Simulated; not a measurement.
# Calculated records

Some values are withheld and marked by numbers in brackets.

```json
{"subject": "How Al(110) screens a field", "lattice_ang": [[4.05, 0.0, 0.0], [0.0, 2.8638, 0.0], [0.0, 0.0, 29.4551]], "atoms": [["Al", 0.0, 0.0, 0.3055], ["Al", 0.5, 0.5, 0.3542], ["Al", 0.0, 0.0, 0.4028], ["Al", 0.5, 0.5, 0.4514], ["Al", 0.0, 0.0, 0.5], ["Al", 0.5, 0.5, 0.5486], ["Al", 0.0, 0.0, 0.5972], ["Al", 0.5, 0.5, 0.6458], ["Al", 0.0, 0.0, 0.6945]], "method": "plane-wave DFT, PBE, built-in PAW (and 1 further level or step)", "program": "unnamed code", "settings_of_one_run": "cutoff 420 eV, 12×18×1 k-mesh, smearing width 0.1 eV, metal Al, face 110, 9 layers", "cost": "10 runs, 6 min in all on 2 threads of Arm Neoverse V1, shared host (the runs of this entry)", "notes": "The program’s warnings: xc potential rough in thin density. The atoms are held at bulk positions with the tabulated experimental lattice constant.", "results": {"work_function": "4.14 eV", "image_plane_upper_face": "[1]", "induced_electrons_on_the_upper_face_over_eps_0e": "-0.997", "equivalent_conductor_thickness_p_eps_0ae": "14.7 Å", "inner_field_over_outer_field": "-0.00153"}}
```

Fill in the bracketed values.

[1] image plane, upper face (Al(110)): 1.62 Å. The induced charge has its centre 1.62 Å outside the outermost atoms; this is the plane from which a capacitor's gap or an image potential counts.

[Logs are printed without paths, hosts, clocks, repeated set-up lines and the standing remarks that a program may print on its own settings, such as how far it seeks lower states.]

[Hosts, paths, dates, database ids (printed as entryN), source tags and the programs' standing remarks are cut or masked in the printed files.]

[Maps of the electrostatic potential energy from the program leave out the sawtooth potential of an applied field or a dipole correction, so their vacuum need not be flat; planar profiles and work functions include it.]
